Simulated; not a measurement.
# SrTiO3/BaTiO3: band offsets and transmission through a thin layer, part 2 of 5

Aim: the band alignment of SrTiO3/BaTiO3 and what a thin layer of the second crystal passes. The lead is SrTiO3 perovskite(001) and the layer set into it BaTiO3 perovskite(001), on a common net of side 4.03 Å (+2.3 % and +0.0 % against typed lattice constants near PBE's). Layer spacings come from each crystal relaxed along the normal on that net, and the joins take the mean spacing. The first steps treat the bulk crystals alone.

PBE DFT, plane waves, PAW files (the session's first sound run).

So far. Step 3 (Band edges, strain 0, crystal BaTiO3 perovskite(001)): The searched edges give 1.77 eV, as on the mesh.

## (4) Relaxing along the normal, strain 0.0228, crystal SrTiO3 perovskite(001)

System of this step: SrTiO3. Symmetry: P4/mmm, No. 123, tetragonal system. The conventional cell has a = 4.030 Å, b = 4.030 Å, c = 3.877 Å, α = 90.00°, β = 90.00°, γ = 90.00°. Nearest to O lie 2 Ti at 1.94 Å and 4 Sr at 2.85 Å. Nearest to Sr lie 12 O at 2.80 to 2.85 Å. Nearest to O lie 2 Ti at 2.02 Å and 4 Sr at 2.80 Å. Nearest to Ti lie 6 O at 1.94 to 2.02 Å. Farther neighbours and most contacts between anions are not listed.

The crystal is held to the common net and relaxed along the normal.

Contents of input.yaml:

```yaml
crystal:
  lattice:
    - [4.03, 0.0, 0.0]
    - [0.0, 4.03, 0.0]
    - [0.0, 0.0, 3.877]
  atoms:
    - { symbol: O, position: [0.5, 0.5, 0.0] }
    - { symbol: Sr, position: [0.0, 0.0, 0.0] }
    - { symbol: O, position: [0.5, 0.0, 0.5] }
    - { symbol: O, position: [0.0, 0.5, 0.5] }
    - { symbol: Ti, position: [0.5, 0.5, 0.5] }
kpoints:
  mp_grid: { grid: [6, 6, 6] }
scf:
  occupations: { method: fixed }
  max_iter: 120
hamiltonian:
  xc: pbe
output: {}
relax:
  f_tol: 0.01
  max_steps: 40
  cell: { fix: [a, b, angles] }
```

On the command line:

```sh
> dft run input.yaml --threads 8 --pin off --max-ram 20480MiB --backend cpu --events-out ev --progress --plain --runs-dir out
```

Numbers of over 12 decimals in the logs are rounded to 6 here.

What it wrote:

```text
[...]
Crystal: 5 atoms, lattice volume = 62.966 Å³
Basis set: ecut = 420 eV, 1253 PW (Γ), exchange–correlation on 54×54×54 points (8 copies of the dense FFT grid, shifted against one another)
Bands: 25, of which v1, the nominal top of the filled ones, is band 20 counted from 1 (19 counted from 0)
Symmetry: 16 space group operations
[...]
k-points: 40 of 216
[...]
SCF iter   1: F=—  HF=-7754.415431 eV  |F-HF|=—  |Δ(HF+E_count)|=         —  Δρ=1.79e-3  dr2=1.16e-3  ethr=1.77e-3  ⟨swp⟩=4.5  Hψ=4269  notcnv=0  defer=86
[...]
SCF iter   7: F=-7754.416852 eV  HF=-7754.416852 eV  |F-HF|=2.84e-9  |Δ(HF+E_count)|=   2.45e-9  Δρ=3.79e-6  dr2=1.19e-8  ethr=2.50e-10  ⟨swp⟩=3.0  Hψ=3940  notcnv=0
SCF 1 converged in 7 iterations: F = -7754.416852 eV  dr2 = 1.19e-8
[...]
relax step   1: F+E_penalty+E_count = -7754.41685235 eV  Δ(F+E_penalty+E_count) = +0.000e0 eV  max|allowed force component| = 3.810e-29 eV/Å  Δτ_max = 0.0000 Å  P = -4.680 GPa  Ω = 62.966 Å³  fix = [a, b, alpha, beta, gamma]  reactions: a -7.250, b -7.250 GPa  (7 SCF iters, dr2 threshold 1.00e-7 eV, accepted)
Crystal: 5 atoms, lattice volume = 63.018 Å³
[...]
SCF iter   4: F=-7754.416777 eV  HF=-7754.416777 eV  |F-HF|=8.10e-8  |Δ(HF+E_count)|=   7.69e-8  Δρ=1.44e-5  dr2=1.32e-7  ethr=1.25e-9  ⟨swp⟩=4.6  Hψ=3410  notcnv=0
SCF 2 converged in 4 iterations: F = -7754.416777 eV  dr2 = 1.32e-7
relax step   2: F+E_penalty+E_count = -7754.41677678 eV  Δ(F+E_penalty+E_count) = +7.557e-5 eV  max|allowed force component| = 1.925e-29 eV/Å  Δτ_max = 0.0000 Å  P = -4.822 GPa  Ω = 63.018 Å³  energy of the carried Pulay correction = -1.782e-4 eV  fix = [a, b, alpha, beta, gamma]  reactions: a -7.322, b -7.322 GPa  (4 SCF iters, dr2 threshold 5.00e-7 eV, accepted)
Crystal: 5 atoms, lattice volume = 63.050 Å³
[...]
SCF iter   4: F=-7754.416684 eV  HF=-7754.416684 eV  |F-HF|=5.08e-8  |Δ(HF+E_count)|=   1.27e-8  Δρ=1.09e-5  dr2=7.84e-8  ethr=1.96e-10  ⟨swp⟩=3.4  Hψ=4229  notcnv=0
SCF 3 converged in 4 iterations: F = -7754.416684 eV  dr2 = 7.84e-8
relax step   3: F+E_penalty+E_count = -7754.41668363 eV  Δ(F+E_penalty+E_count) = +9.315e-5 eV  max|allowed force component| = 2.651e-28 eV/Å  Δτ_max = 0.0000 Å  P = -4.910 GPa  Ω = 63.050 Å³  energy of the carried Pulay correction = -2.894e-4 eV  fix = [a, b, alpha, beta, gamma]  reactions: a -7.366, b -7.366 GPa  (4 SCF iters, dr2 threshold 7.84e-8 eV, accepted)
[...]
SCF iter   7: F=-7754.417040 eV  HF=-7754.417040 eV  |F-HF|=1.27e-11  |Δ(HF+E_count)|=  8.91e-11  Δρ=3.21e-7  dr2=3.66e-11  ethr=1.00e-12  ⟨swp⟩=5.0  Hψ=3760  notcnv=0
SCF 4 converged in 7 iterations: F = -7754.417040 eV  dr2 = 3.66e-11
relax step   4: F+E_penalty+E_count = -7754.41703987 eV  Δ(F+E_penalty+E_count) = -3.562e-4 eV  max|allowed force component| = 2.682e-28 eV/Å  Δτ_max = 0.0000 Å  P = -4.901 GPa  Ω = 63.050 Å³  fix = [a, b, alpha, beta, gamma]  reactions: a -7.361, b -7.361 GPa  stress off target by 1.69e-2 GPa on what of the cell is left free  SCF on the basis re-selected at this cell (its energy is not comparable with the rows above)  (7 SCF iters)
basis re-selected at this cell: Δ(F+E_penalty+E_count) = -3.562e-4 eV, ΔP = +0.008 GPa vs the last step (what re-selecting the basis moved, of the pressure what is left beyond the Pulay correction that the steps carried, after the strain that the cell walked since its last selection, with what the two solves' SCF thresholds leave and, on support functions, any second-order correction that the steps lacked; it is no m [...]
SCF converged after 7 iterations
Free energy (F): -7754.417040 eV
[...]
Internal energy: -7754.417040 eV  (E = F + TS)
E sigma→0 (E₀):  -7754.417040 eV
Fermi energy:    9.228111 eV
[...]
--- Stress (GPa, compression-positive) ---
       -7.360649       0.000000       0.000000
        0.000000      -7.360649       0.000000
        0.000000       0.000000       0.016906
  P = ⅓ Tr σ = -4.9015 GPa (-49.015 kbar)
--- Relaxed structure (3 steps of the walk, 3 accepted, 1 SCFs on fresh bases) ---
[...]
cell:  # Å, volume = 63.0498 Å³
    - [4.03, 0.0, 0.0]
    - [0.0, 4.03, 0.0]
    - [0.0, 0.0, 3.882163]
  atoms:
    - { symbol: O, position: [0.5, 0.5, 0.0] }
    - { symbol: Sr, position: [0, 0, 0.0] }
    - { symbol: O, position: [0.5, 0, 0.500000] }
    - { symbol: O, position: [0, 0.5, 0.500000] }
    - { symbol: Ti, position: [0.5, 0.5, 0.500000] }
```

The job ended after 3.5 s (8 threads of Intel Xeon at 2.70GHz, shared host; peak memory 0.5 GiB).

Step by step:

| step | energy less that of the first step (eV) | largest force component (eV/Å) | pressure (GPa) | volume (Å³) |
| --- | --- | --- | --- | --- |
| 1 | 0.0000 | 0.0000 | -4.68 | 62.97 |
| 2 | 0.0001 | 0.0000 | -4.82 | 63.02 |
| 3 | 0.0002 | 0.0000 | -4.91 | 63.05 |
| 4* | -0.0002 | 0.0000 | -4.90 | 63.05 |

Relaxation steps marked * repeat the geometry before them on a plane-wave basis chosen anew for their cell, so energy and pressure can jump there.

Forces are held to the 16 operations that the run works with; a distortion that breaks them can't arise in this run.

| conventional cell, symmetrised | before | after | change |
| --- | --- | --- | --- |
| a (Å) | 4.030 | 4.030 | +0.0 % |
| b (Å) | 4.030 | 4.030 | +0.0 % |
| c (Å) | 3.877 | 3.882 | +0.1 % |
| volume (Å³/atom) | 12.59 | 12.61 | +0.1 % |

The relaxed structure:

```xyz
5
Lattice="4.0300 0.0000 0.0000 0.0000 4.0300 0.0000 0.0000 0.0000 3.8822" Properties=species:S:1:pos:R:3 pbc="T T T"
O     2.0150    2.0150    0.0000
Sr    0.0000    0.0000    0.0000
O     2.0150    0.0000    1.9411
O     0.0000    2.0150    1.9411
Ti    2.0150    2.0150    1.9411
```

Numbers from this step:

- free energy: -7754.4170 eV
- Fermi energy: 9.228 eV
- pressure: -4.901 GPa

## (5) Band edges, strain 0.0228, crystal SrTiO3 perovskite(001)

The band edges of the next crystal.

Changes to input.yaml since step 4:

```diff
@@ -4,3 +4,3 @@
     - [0.0, 4.03, 0.0]
-    - [0.0, 0.0, 3.877]
+    - [0.0, 0.0, 3.8821634997]
   atoms:
@@ -13,2 +13,3 @@
   mp_grid: { grid: [6, 6, 6] }
+  band_path: { path: [VBM, CBM], npoints: 24 }
 scf:
@@ -18,6 +19,7 @@
   xc: pbe
-output: {}
-relax:
-  f_tol: 0.01
-  max_steps: 40
-  cell: { fix: [a, b, angles] }
+output:
+  eigenvalues: true
+checkpoint:
+  write: SrTiO3.run
+  compress: false
+  write_wavefunctions: false
```

What it wrote:

```text
[...]
Crystal: 5 atoms, lattice volume = 63.050 Å³
Basis set: ecut = 420 eV, 1253 PW (Γ)
Bands: 25, of which v1, the nominal top of the filled ones, is band 20 counted from 1 (19 counted from 0)
Symmetry: 16 space group operations
[...]
k-points: 40 of 216
[...]
SCF iter   1: F=—  HF=-7754.415578 eV  |F-HF|=—  |Δ(HF+E_count)|=         —  Δρ=1.79e-3  dr2=1.17e-3  ethr=1.77e-3  ⟨swp⟩=4.5  Hψ=4271  notcnv=0  defer=88
[...]
SCF iter   7: F=-7754.417649 eV  HF=-7754.417649 eV  |F-HF|=1.35e-9  |Δ(HF+E_count)|=   4.50e-9  Δρ=3.35e-6  dr2=8.75e-9  ethr=2.50e-10  ⟨swp⟩=1.0  Hψ=2543  notcnv=0
SCF 1 converged in 7 iterations: F = -7754.417649 eV  dr2 = 8.75e-9
[...]
SCF converged after 7 iterations
Free energy (F): -7754.417649 eV
[...]
Internal energy: -7754.417649 eV  (E = F + TS)
E sigma→0 (E₀):  -7754.417649 eV
Fermi energy:    9.228201 eV
[...]
--- Band table (eV; the first three rows and the last of 40) ---
  k-point 0: bands = [... 16 lower, 8.2232, 8.8309, 8.8309, 8.8538, 10.9515, 11.0100, 11.0100, 13.0262, ... 1 higher]
  k-point 1: bands = [... 16 lower, 7.9906, 8.1461, 8.6843, 8.6843, 10.9923, 11.5943, 11.5943, 13.0284, ... 1 higher]
  k-point 2: bands = [... 16 lower, 7.2425, 7.5832, 8.5254, 8.5254, 11.0770, 12.5302, 12.5302, 13.0326, ... 1 higher]
  k-point 39: bands = [... 16 lower, 5.8458, 9.1624, 9.2282, 9.2282, 13.2267, 13.4300, 13.4300, 15.8596, ... 1 higher]
```

The job ended after 4.2 s (8 threads; peak memory 0.45 GiB).

Numbers from this step:

```yaml
free_energy: -7754.4176 eV
gap_on_the_k_mesh: 1.723 eV
gap_on_path: 1.723 eV, by band count; negative where bands overlap
edge_places_on_path: 0, 1.368 1/A along the path
```

The electronic bands at the labelled points (eV, zero at the Fermi level (highest filled level under fixed occupations); v1 is the highest filled band, c1 the lowest empty one):

| point | v4 | v3 | v2 | v1 | c1 | c2 | c3 | c4 |
| --- | --- | --- | --- | --- | --- | --- | --- | --- |
| VBM | -3.38 | -0.07 | 0.00 | 0.00 | 4.00 | 4.20 | 4.20 | 6.63 |
| halfway | -2.68 | -0.92 | -0.85 | -0.58 | 3.06 | 3.20 | 3.21 | 5.73 |
| CBM | -1.00 | -0.40 | -0.40 | -0.37 | 1.72 | 1.78 | 1.78 | 3.80 |

The searched edges give 1.72 eV, as on the mesh.

## (6) T(E) of the stack, stack SrTiO3 10 / BaTiO3 2, barrier thickness 3.98 Å

This step: PBE DFT, plane waves, PAW files; ballistic transmission by layer matching, the first crystal as both leads.

System of this step: SrTiO3 (10) / BaTiO3 (2). The cell holds 30 atoms: 18 O, 5 Sr, 6 Ti and 1 Ba. Its edges and angles: a = 4.030 Å, b = 4.030 Å, c = 23.423 Å, α = 90.0°, β = 90.0°, γ = 90.0°. Regions: 0: SrTiO3, 25 atoms (15 O, 5 Sr and 5 Ti); 1: BaTiO3, 5 atoms (3 O, 1 Ba and 1 Ti). The structure's axis is c.

The layer is set into the first crystal, whose middle serves as both leads. T(E) is solved over a window about the lead's gap, at the wavevectors (0, 0) and (0.5, 0.5).

Contents of input.yaml:

```yaml
crystal:
  lattice:
    - [4.03, 0.0, 0.0]
    - [0.0, 4.03, 0.0]
    - [0.0, 0.0, 23.4227651352]
  atoms:
    - { symbol: O, position: [0.5, 0.5, 0.0] }
    - { symbol: Sr, position: [0.0, 0.0, 0.0] }
    - { symbol: O, position: [0.5, 0.0, 0.0828715883] }
    - { symbol: O, position: [0.0, 0.5, 0.0828715883] }
    - { symbol: Ti, position: [0.5, 0.5, 0.0828715883] }
    - { symbol: O, position: [0.5, 0.5, 0.1657431767] }
    - { symbol: Sr, position: [0.0, 0.0, 0.1657431767] }
    - { symbol: O, position: [0.5, 0.0, 0.248614765] }
    - { symbol: O, position: [0.0, 0.5, 0.248614765] }
    - { symbol: Ti, position: [0.5, 0.5, 0.248614765] }
    - { symbol: O, position: [0.5, 0.5, 0.3314863533] }
    - { symbol: Sr, position: [0.0, 0.0, 0.3314863533] }
    - { symbol: O, position: [0.5, 0.0, 0.4143579417] }
    - { symbol: O, position: [0.0, 0.5, 0.4143579417] }
    - { symbol: Ti, position: [0.5, 0.5, 0.4143579417] }
    - { symbol: O, position: [0.5, 0.5, 0.49722953] }
    - { symbol: Sr, position: [0.0, 0.0, 0.49722953] }
    - { symbol: O, position: [0.5, 0.0, 0.5801011183] }
    - { symbol: O, position: [0.0, 0.5, 0.5801011183] }
    - { symbol: Ti, position: [0.5, 0.5, 0.5801011183] }
    - { symbol: O, position: [0.5, 0.5, 0.6629727066] }
    - { symbol: Sr, position: [0.0, 0.0, 0.6629727066] }
    - { symbol: O, position: [0.5, 0.0, 0.745844295] }
    - { symbol: O, position: [0.0, 0.5, 0.745844295] }
    - { symbol: Ti, position: [0.5, 0.5, 0.745844295] }
    - { symbol: O, position: [0.5, 0.5, 0.8301011183] }
    - { symbol: Ba, position: [0.0, 0.0, 0.8301011183] }
    - { symbol: O, position: [0.5, 0.0, 0.9157431767] }
    - { symbol: O, position: [0.0, 0.5, 0.9157431767] }
    - { symbol: Ti, position: [0.5, 0.5, 0.9157431767] }
kpoints:
  mp_grid: { grid: [6, 6, 1] }
scf:
  occupations: { method: fixed }
  max_iter: 120
hamiltonian:
  xc: pbe
output:
  eigenvalues: true
  transmission:
    leads: [[10, 15]]
    kpoints: [[0.0, 0.0], [0.5, 0.5]]
    e_range: [-1.5, 3.7]
    de: 0.07
  write_potential: true
  write_density: true
  volumetric_format: npy
```

What it wrote:

```text
[...]
Crystal: 30 atoms, lattice volume = 380.407 Å³
Basis set: ecut = 420 eV, 7471 PW (Γ)
Bands: 150, of which v1, the nominal top of the filled ones, is band 120 counted from 1 (119 counted from 0)
Symmetry: 8 space group operations
[...]
k-points: 10 of 36
[...]
SCF iter   1: F=—  HF=-48931.641454 eV  |F-HF|=—  |Δ(HF+E_count)|=         —  Δρ=1.85e-3  dr2=2.09e-2  ethr=1.77e-3  ⟨swp⟩=4.7  Hψ=5696  notcnv=0  defer=240
[...]
SCF iter   9: F=-48931.645432 eV  HF=-48931.645432 eV  |F-HF|=1.37e-9  |Δ(HF+E_count)|=   4.33e-9  Δρ=1.74e-6  dr2=1.47e-8  ethr=4.17e-11  ⟨swp⟩=3.0  Hψ=2838  notcnv=0
SCF 1 converged in 9 iterations: F = -48931.645432 eV  dr2 = 1.47e-8
[...]
transmission: 17 of 70 steps passed
transmission: 28 of 70 steps passed
[...]
transmission: 70 of 70 steps passed
SCF converged after 9 iterations
Free energy (F): -48931.645432 eV
[...]
Internal energy: -48931.645432 eV  (E = F + TS)
E sigma→0 (E₀):  -48931.645432 eV
Fermi energy:    9.377210 eV
[...]
--- Band table (eV; the first three rows and the last of 10) ---
  k-point 0: bands = [... 116 lower, 8.8878, 9.0361, 9.0361, 9.0404, 11.0958, 11.1358, 11.1510, 11.1525, ... 26 higher]
  k-point 1: bands = [... 116 lower, 8.6421, 8.6759, 8.8880, 8.9028, 11.1828, 11.5786, 11.6030, 11.6103, ... 26 higher]
  k-point 2: bands = [... 116 lower, 8.7265, 8.9556, 8.9696, 9.0517, 11.2456, 11.7541, 11.7955, 12.3755, ... 26 higher]
  k-point 9: bands = [... 116 lower, 9.2999, 9.3205, 9.3772, 9.3772, 12.7849, 12.7849, 12.9238, 12.9238, ... 26 higher]
--- Transmission ---
  basis      : 145 plane waves across, 35 finite elements along
  points     : 2, as listed
  energies   : 75 from -1.500000 to 3.680000 eV about the Fermi level, 0.070000 eV apart; the leads are filled to 0.859291 eV, and channels, transmission and decay are at 0.880000 eV
  crystal 0  : O3Sr1Ti1, at the sites [10, 15], period 3.8822 Å, over 19.41 Å; its Hamiltonian steps by up to 2.5 meV
    offset         : up to 0.0000 Å between an atom of the period and one for which it stands
    channels       : 0.000000e0 a spin
    conductance    : none, the energies end too early or step too widely for 300 K: set another output.transmission.e_range or a lower de, or, where they end at an eighth of basis.ecutwfc, a higher one
    slowest decay  : 0.2447 /Å at (0.0000, 0.0000)
  junction   : crystal 0 to crystal 0, 11.37 to 30.91 Å
    transmission   : 0.000000e0 a spin
[...]
```

Wall time 25 s (8 threads); peak memory 2.2 GiB; 2.9 min of CPU time.

Numbers from this step:

| Quantity | Value |
| --- | --- |
| free energy | -48931.6454 eV |
| Fermi energy | 9.377 eV |
| gap on the k-mesh | 1.719 eV |
| potential step in the lower lead | 2.5 meV |
| slowest decay in the lead, at its filling level | 0.2447 Å⁻¹ |

One spin. Transmission, mean over the listed wavevectors against energy, zero at the highest filled level on the SCF mesh:

| energy (eV) | transmission, mean over the listed wavevectors |
| --- | --- |
| -1.50 | 2.05 |
| -1.22 | 2.29 |
| -1.15 | 2.30 |
| -1.01 | 1.29 |
| -0.73 | 2.24 |
| -0.66 | 2.24 |
| -0.52 | 2.14 |
| -0.24 | 0.985 |
| -0.10 | 1.23 |
| -0.03 | 0.851 |
| 0.25 | 0 |
| 0.46 | 0 |
| 0.74 | 0 |
| 0.95 | 0 |
| 1.23 | 0 |
| 1.44 | 0 |
| 1.72 | 0 |
| 1.86 | 1.09 |
| 1.93 | 0.967 |
| 2.21 | 0.983 |
| 2.42 | 0.980 |
| 2.70 | 0.966 |
| 2.91 | 0.945 |
| 3.19 | 0.892 |
| 3.40 | 0.802 |
| 3.47 | 1.57 |
| 3.68 | 1.24 |

Lower lead, k parallel (0, 0); values up to 1.5 1/Å, a degenerate pair printed once or twice; energies at which all values exceed this have no row. Table of Im kz of the slowest decaying states by energy, zero at the highest filled level on the SCF mesh:

| energy (eV) | decay 1 (Å⁻¹) | decay 2 (Å⁻¹) | decay 3 (Å⁻¹) | decay 4 (Å⁻¹) |
| --- | --- | --- | --- | --- |
| -1.5000 | 0.391 | 0.887 | 1.07 | 1.34 |
| -1.2200 | 0.425 | 0.719 | 0.871 | 1.31 |
| -1.0100 | 0.137 | 0.446 | 0.531 | 0.859 |
| -0.7300 | 0.249 | 0.259 | 0.469 | 0.843 |
| -0.5200 | 0.317 | 0.349 | 0.484 | 0.830 |
| -0.2400 | 0.0946 | 0.177 | 0.377 | 0.480 |
| -0.0300 | 0.150 | 0.229 | 0.408 | 0.508 |
| 0.2500 | 0.194 | 0.254 | 0.439 | 0.517 |
| 0.5300 | 0.223 | 0.258 | 0.462 | 0.523 |
| 0.7400 | 0.238 | 0.252 | 0.474 | 0.525 |
| 1.0200 | 0.234 | 0.254 | 0.486 | 0.527 |
| 1.2300 | 0.210 | 0.262 | 0.493 | 0.526 |
| 1.5100 | 0.158 | 0.269 | 0.497 | 0.523 |
| 1.7200 | 0.0843 | 0.158 | 0.272 | 0.499 |
| 2.0000 | 0.272 | 0.345 | 0.498 | 0.512 |
| 2.2800 | 0.268 | 0.493 | 0.502 | 0.578 |
| 2.4900 | 0.263 | 0.489 | 0.493 | 0.601 |
| 2.7700 | 0.252 | 0.479 | 0.479 | 0.573 |
| 2.9800 | 0.240 | 0.466 | 0.471 | 0.551 |
| 3.2600 | 0.218 | 0.447 | 0.456 | 0.520 |
| 3.4700 | 0.195 | 0.430 | 0.443 | 0.495 |

Lower lead, k parallel (0, 0). The Re kz of states that move upwards by energy, zero at the highest filled level on the SCF mesh:

| energy (eV) | channel 1 (Å⁻¹) | channel 2 (Å⁻¹) | channel 3 (Å⁻¹) | channel 4 (Å⁻¹) |
| --- | --- | --- | --- | --- |
| -1.5000 | -0.444 | -0.382 | -0.275 | -0.275 |
| -1.2200 | -0.308 | -0.265 | -0.132 | -0.132 |
| -1.0100 | -0.254 | -0.0675 | - | - |
| -0.7300 | -0.650 | -0.650 | -0.180 | - |
| -0.5200 | -0.253 | -0.253 | -0.113 | - |
| -0.2400 | - | - | - | - |
| -0.0300 | - | - | - | - |
| 0.2500 | - | - | - | - |
| 0.5300 | - | - | - | - |
| 0.7400 | - | - | - | - |
| 1.0200 | - | - | - | - |
| 1.2300 | - | - | - | - |
| 1.5100 | - | - | - | - |
| 1.7200 | - | - | - | - |
| 2.0000 | 0.149 | 0.149 | - | - |
| 2.2800 | 0.241 | 0.241 | - | - |
| 2.4900 | 0.301 | 0.301 | - | - |
| 2.7700 | 0.377 | 0.377 | - | - |
| 2.9800 | 0.436 | 0.436 | - | - |
| 3.2600 | 0.521 | 0.521 | - | - |
| 3.4700 | 0.598 | 0.598 | - | - |

Lower lead, k parallel (0.5, 0.5); values up to 1.5 1/Å, a degenerate pair printed once or twice; energies at which all values exceed this have no row. Im kz of the slowest decaying states against energy, zero at the highest filled level on the SCF mesh:

| energy (eV) | decay 1 (Å⁻¹) | decay 2 (Å⁻¹) | decay 3 (Å⁻¹) | decay 4 (Å⁻¹) |
| --- | --- | --- | --- | --- |
| -1.50 | 0.129 | 0.602 | 1.05 | 1.13 |
| -1.29 | 0.173 | 0.624 | 1.05 | 1.07 |
| -1.08 | 0.205 | 0.644 | 1.01 | 1.05 |
| -0.87 | 0.230 | 0.661 | 0.933 | 1.05 |
| -0.66 | 0.250 | 0.678 | 0.836 | 1.05 |
| -0.45 | 0.267 | 0.693 | 0.699 | 1.05 |
| -0.24 | 0.281 | 0.436 | 0.706 | 1.05 |
| -0.03 | 0.242 | 0.293 | 0.719 | 1.04 |
| 0.18 | 0.199 | 0.303 | 0.606 | 0.731 |
| 0.39 | 0.295 | 0.312 | 0.735 | 0.741 |
| 0.60 | 0.318 | 0.364 | 0.751 | 0.812 |
| 0.81 | 0.324 | 0.419 | 0.760 | 0.864 |
| 1.02 | 0.328 | 0.464 | 0.769 | 0.903 |
| 1.16 | 0.330 | 0.491 | 0.774 | 0.923 |
| 1.37 | 0.332 | 0.527 | 0.781 | 0.947 |
| 1.58 | 0.333 | 0.558 | 0.787 | 0.923 |
| 1.79 | 0.332 | 0.584 | 0.793 | 0.898 |
| 2.00 | 0.331 | 0.606 | 0.798 | 0.871 |
| 2.21 | 0.328 | 0.625 | 0.803 | 0.843 |
| 2.42 | 0.324 | 0.640 | 0.706 | 0.807 |
| 2.63 | 0.319 | 0.607 | 0.651 | 0.810 |
| 2.84 | 0.313 | 0.512 | 0.660 | 0.778 |
| 3.05 | 0.305 | 0.407 | 0.667 | 0.722 |
| 3.26 | 0.268 | 0.296 | 0.653 | 0.671 |
| 3.47 | 0.285 | 0.557 | 0.673 | 0.826 |
| 3.68 | 0.272 | 0.392 | 0.674 | 0.831 |

At the listed wavevectors the lead's channels close after -0.03 eV and open again at +1.79 eV (grid energies). At +1.99 eV, 0.2 eV over the upper of these grid energies, the mean transmission is 0.97, and at -0.23 eV it is 0.98. In the worse lead the potential repeats within 2.5 meV, which the program lets pass.

(Part 2 of 5 ends here.)

[Logs are printed without paths, hosts, clocks, repeated set-up lines and the standing remarks that a program may print on its own settings, such as how far it seeks lower states.]

[Hosts, paths, dates, database ids (printed as entryN), source tags and the programs' standing remarks are cut or masked in the printed files.]
